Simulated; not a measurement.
# TeWSe monolayer, Janus: modes against biaxial strain in the plane of the sheet, part 3 of 3

Aim: how do the optical modes of TeWSe monolayer, Janus shift and split under this strain?

DFT PBEsol, scalar-relativistic, plane waves, PAW; PAW set soft_1.

So far, highest optical mode at the zone centre (no LO-TO term) (cm⁻¹): step 5 (modes at rest) 283; step 7 (strain 5 %) 268.

## 8. Relaxation of a member: biaxial strain of -3 % in the plane of the sheet (continued)

Step by step:

| step | energy less that of the first step (eV) | largest force component (eV/Å) |
| --- | --- | --- |
| 1 | 0.0000 | 0.2368 |
| 2 | 0.0116 | 0.5872 |
| 3 | -0.0033 | 0.0242 |
| 4 | -0.0033 | 0.0036 |
| 5 | -0.0033 | 0.0000 |

Relaxation step 2 was tried and not accepted.

The run keeps the 6 symmetry operations that it works with, so distortions that break them were not tested.

The atoms that moved most (Å):

| atom | dx | dy | dz | length |
| --- | --- | --- | --- | --- |
| Te3 | 0.000 | 0.000 | -0.015 | 0.015 |
| Se2 | 0.000 | 0.000 | 0.014 | 0.014 |

Final coordinates:

```
W Se Te
1.0
     3.27989    0.00000    0.00000
    -1.63995    2.84047    0.00000
     0.00000    0.00000   30.40000
W Se Te
1 1 1
Cartesian
  0.0000 1.8936 10.0518
  1.6399 0.9468 11.7097
  1.6399 0.9468 8.1385
```

Numbers from this step:

```
gap on the k-mesh : 1.478 eV
area per atom     : 3.105 Å²
```

The largest force component left is 0.0083 meV/Å.

## 9. Zone-centre modes of the member: biaxial strain of -3 % in the plane of the sheet

The zone-centre modes follow for biaxial strain of -3 % in the plane of the sheet.

File input.yaml:

```yaml
crystal:
  lattice:
    - [3.279890137, 0.0, 0.0]
    - [-1.6399450685, 2.8404681803, 0.0]
    - [0.0, 0.0, 30.4]
  atoms:
    - { symbol: W, position: [0.3333333333, 0.6666666667, 0.3306500606] }
    - { symbol: Se, position: [0.6666666667, 0.3333333333, 0.3851883982] }
    - { symbol: Te, position: [0.6666666667, 0.3333333333, 0.2677141727] }
  periodic: [true, true, false]
kpoints:
  mp_grid: { grid: [9, 9, 1] }
hamiltonian:
  xc: pbesol
  pseudopotentials: { kind: paw, paw: { folder: soft_1 }, xc_functional: pbe }
scf:
  occupations: { method: fixed }
output:
  eigenvalues: true
phonons:
  method: dfpt
```

Run with:

```bash
$ dft run input.yaml --threads 4 --pin off --max-ram 16384MiB --backend cpu --events-out ev --progress --plain --runs-dir out
```

Numbers of over 12 decimals in the logs are rounded to 6 here.

What it wrote:

```text
[...]
Crystal: 3 atoms, lattice volume = 283.219 Å³
Basis set: ecut = 420 eV, 5681 PW (Γ), exchange–correlation on 48×48×432 points (8 copies of the dense FFT grid, shifted against one another)
Bands: 28, of which v1, the nominal top of the filled ones, is band 23 counted from 1 (22 counted from 0)
Symmetry: 6 space group operations
k-points: 25 of 81 (irreducible under 2 space group operations, time reversal used)
[...]
k-point 24: bands = [... 19 lower, -8.3117, -7.5634, -6.5541, -5.3025, -3.3812, -2.1426, -1.9839, -0.5524, ... 1 higher]
  ° read free of the cell's end (the report's vacuum.weakly_bound_levels)
[...]
ASR residual: 5.163e-5 → 0.000e0 eV/Å²; symmetrization residual: 3.128e-5 eV/Å²
  ASR residual per site (eV/Å²): 3.38e-5 2.59e-5 5.16e-5
  Γ frequencies (cm⁻¹): 0.00 0.00 0.00 139.83 139.83 203.06 229.61 229.61 290.29
[...]
[key lines of the parts left out:]
SCF converged after 15 iterations
Free energy (F): -22584.198256 eV
Fermi energy:    -4.920558 eV
```

Elapsed: 45 s, on 4 threads of Arm Neoverse V1, shared host; peak memory 1.2 GiB; 2.8 min of CPU time.

Numbers from this step:

* sum-rule residual before enforcement: 5.16e-5 eV/Å²
* highest optical mode at the zone centre (no LO-TO term): 290.3 cm⁻¹
* lowest optical zone-centre mode: 139.8 cm⁻¹

Without the LO-TO term. Patterns of degenerate modes are one choice out of their space. Modes at Γ, with each element's share of the kinetic energy:

| mode | frequency (cm⁻¹) | symmetry | W % | Se % | Te % |
| --- | --- | --- | --- | --- | --- |
| 1 | 0.0 | acoustic | 47 | 20 | 33 |
| 2 | 0.0 | acoustic | 47 | 20 | 33 |
| 3 | 0.0 | acoustic | 47 | 20 | 33 |
| 4 | 139.8 | E | 7 | 33 | 60 |
| 5 | 139.8 | E | 7 | 33 | 60 |
| 6 | 203.1 | A1 | 9 | 29 | 62 |
| 7 | 229.6 | E | 46 | 47 | 7 |
| 8 | 229.6 | E | 46 | 47 | 7 |
| 9 | 290.3 | A1 | 44 | 51 | 5 |

The lowest optical mode is real, 140 cm⁻¹, and the highest lies at 290.3 cm⁻¹.

For the highest optical mode at the zone centre (no LO-TO term), step 5 gave 283 cm⁻¹; this run, with strain -3 %, gives 290 cm⁻¹ (+3 %).

## 10. All members side by side

The members are set side by side, also those not shown above.

Energies are extrapolated to zero smearing, and E0 is that at rest; the cell is clamped and the atoms are relaxed. State of the crystal along the series:

| strain (%) | E - E0 (meV/atom) | gap on mesh (eV) |
| --- | --- | --- |
| -3 | 26.17 | 1.478 |
| -2 | 11.35 | 1.51 |
| -1 | 2.772 | 1.542 |
| 0 | 0 | 1.499 |
| 1 | 2.64 | 1.373 |
| 2 | 10.35 | 1.258 |
| 3 | 22.82 | 1.112 |
| 4 | 39.77 | 0.9238 |
| 5 | 60.96 | 0.7493 |

Optical modes are counted from below at rest and tracked from member to member by their patterns, and modes that stay within 0.3 cm⁻¹ of each other stand once; labels, where given, are those at rest; the cell is clamped and the atoms are relaxed. Optical modes along the series:

| strain (%) | optical mode 1 E (cm⁻¹) | optical mode 2 A1 (cm⁻¹) | optical mode 3 E (cm⁻¹) | optical mode 4 A1 (cm⁻¹) |
| --- | --- | --- | --- | --- |
| -3 | 139.8 | 203.1 | 229.6 | 290.3 |
| -2 | 140.1 | 202.9 | 228.8 | 288.1 |
| -1 | 140.1 | 202.8 | 227.7 | 285.7 |
| 0 | 140 | 202.6 | 226.2 | 283.1 |
| 1 | 139.6 | 202.5 | 224.4 | 280.3 |
| 2 | 139.1 | 202.3 | 222.2 | 277.4 |
| 3 | 138.4 | 202.1 | 219.8 | 274.3 |
| 4 | 137.4 | 201.9 | 217 | 271 |
| 5 | 136.3 | 201.6 | 213.9 | 267.5 |

Value and slope at zero strain of a cubic (a lower polynomial where under five rows exist) through the rows within 2 % of rest. Slopes at rest:

| mode | frequency (cm⁻¹) | shift per percent of strain (cm⁻¹) |
| --- | --- | --- |
| optical mode 1 E | 140 | -0.25 |
| optical mode 2 A1 | 202.6 | -0.15 |
| optical mode 3 E | 226.2 | -1.66 |
| optical mode 4 A1 | 283.1 | -2.66 |

## 11. Summary of results

| Quantity | Value |
| --- | --- |
| members | 9 |
| highest optical mode at the zone centre (no LO-TO term), at rest | 283.1 cm⁻¹ |
| optical mode 1 E, shift per percent | -0.25 cm⁻¹ |
| optical mode 2 A1, shift per percent | -0.15 cm⁻¹ |
| optical mode 3 E, shift per percent | -1.66 cm⁻¹ |
| optical mode 4 A1, shift per percent | -2.66 cm⁻¹ |

Within 2 % of rest optical mode 1 E bends away from a straight line, so a single slope holds only near rest. The fastest shift in the table of slopes is -2.7 cm⁻¹ for each percent (optical mode 4 A1). These are harmonic frequencies at zero temperature: anharmonic shifts, linewidths and thermal expansion are left out. Spin-orbit coupling is left out, which can matter for the heavy elements here. The starting cell was built on a prototype and not taken from a measurement. The PAW files were made for PBE; the program adapts parts of them to the functional of the run, but their partial waves stay those of PBE, an approximation that was not tested in this session. Only the zone centre was solved, so an instability at another wavevector cannot show here. In a sheet the LO-TO splitting vanishes at the zone centre, so no such term is missing here.

[Logs are printed without paths, hosts, clocks, repeated set-up lines and the standing remarks that a program may print on its own settings, such as how far it seeks lower states.]

[Hosts, paths, dates, database ids (printed as entryN), source tags and the programs' standing remarks are cut or masked in the printed files.]
